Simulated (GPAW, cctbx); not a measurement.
# What do these deviations say about the bonding?

Cs3CuBr6, Fm-3m (no. 225), a = 11.7395 Å, b = 11.7395 Å, c = 11.7395 Å, α = 90.00°, β = 90.00°, γ = 90.00°.

```
atom  mult.    x    y       z
 Cs1      4  1/2    0       0
 Cs2      8  1/4  3/4     3/4
 Br1     24    0    0  0.7832
 Cu1      4    0    0       0
```

The start was made by putting kin elements into a known structure type; the compound need not exist, or be stable, in this form.

Absolute values of the static structure factors of the conventional cell from DFT (PBE, GPAW) against free spherical atoms, in electrons:

| hkl | d (Å) | free atoms | crystal |
| --- | --- | --- | --- |
| 111 | 6.778 | 68.95 | 68.94 |
| 020 | 5.870 | 191.09 | 191.85 |
| 022 | 4.151 | 488.17 | 485.97 |
| 131 | 3.540 | 131.15 | 132.41 |
| 222 | 3.389 | 751.59 | 755.09 |
| 040 | 2.935 | 1271.61 | 1272.54 |
| 133 | 2.693 | 303.01 | 304.03 |
| 042 | 2.625 | 87.63 | 87.30 |
| 242 | 2.396 | 358.98 | 359.16 |
| 333 | 2.259 | 456.94 | 457.49 |

**Question.** Which way does charge move, and which reflections show it best?

Project each element's phase sum on the total phase. |F| rises if density moves to atoms that scatter in phase and falls if it moves to atoms that scatter against it; the rule is for low angles, since changes of shape take over beyond. Where all elements are in phase the terms compete, and the compactness of the donor's and the acceptor's density matters too.

| hkl | Cs in phase | Br in phase | Cu in phase | change (e) | (%) |
| --- | --- | --- | --- | --- | --- |
| 111 | -4.0 | +5.0 | +4.0 | -0.01 | 0.0 |
| 020 | -4.0 | +8.7 | +4.0 | +0.77 | +0.4 |
| 022 | +12.0 | -6.6 | +4.0 | -2.21 | -0.5 |
| 131 | +4.0 | +1.4 | -4.0 | +1.26 | +1.0 |
| 222 | +4.0 | +21.9 | -4.0 | +3.50 | +0.5 |
| 040 | +12.0 | +21.4 | +4.0 | +0.93 | +0.1 |
| 133 | +4.0 | +7.7 | -4.0 | +1.02 | +0.3 |
| 042 | -4.0 | +6.1 | +4.0 | -0.34 | -0.4 |

Low-angle reflections that set elements apart and change by more than 0.05 e: 020, 022, 131, 222, 133 and 042 (111 hardly moves and tells little). The signs fit a gain of density on Br and a loss on Cs and Cu, apart from 042. The best witness is 131, +1.0 %, where Br enters with +1.4. The real-space density agrees: Voronoi charges Cs +0.23, Br -0.16, Cu +0.29 e. The shortest bond, Br–Cu, has Δρ = +0.05 e/Å³ at its midpoint. Limits: no Hubbard U on Cu.

Run times and hardware (Cs3CuBr6), on shared hosts:

| program | run | level | atoms | k-mesh | cutoff | hardware | wall time |
| --- | --- | --- | --- | --- | --- | --- | --- |
| GPAW | relaxation | PBE | 10 | 2×2×2 | 570 eV | 4 MPI ranks of Intel Xeon Platinum 8488C (Sapphire Rapids) | 2.4 min |
| GPAW | SCF and density | PBE | 10 | 3×3×3 | 450 eV | 4 MPI ranks of Intel Xeon Platinum 8488C (Sapphire Rapids) | 24 s |
| cctbx | structure factors | – | – | – | – | 1 thread of Intel Xeon Platinum 8488C (Sapphire Rapids) | 0.32 s |

Each time is that of one step. Some steps read the files of earlier runs, which need not all be listed here.

[Outputs are excerpts: Python notices, other lines and further rows are left out; steps that failed or that the build refused (PBEsol, TPSS) are not shown.]

[Logs are printed without paths, hosts, clocks, repeated set-up lines and the standing remarks that a program may print on its own settings, such as how far it seeks lower states.]
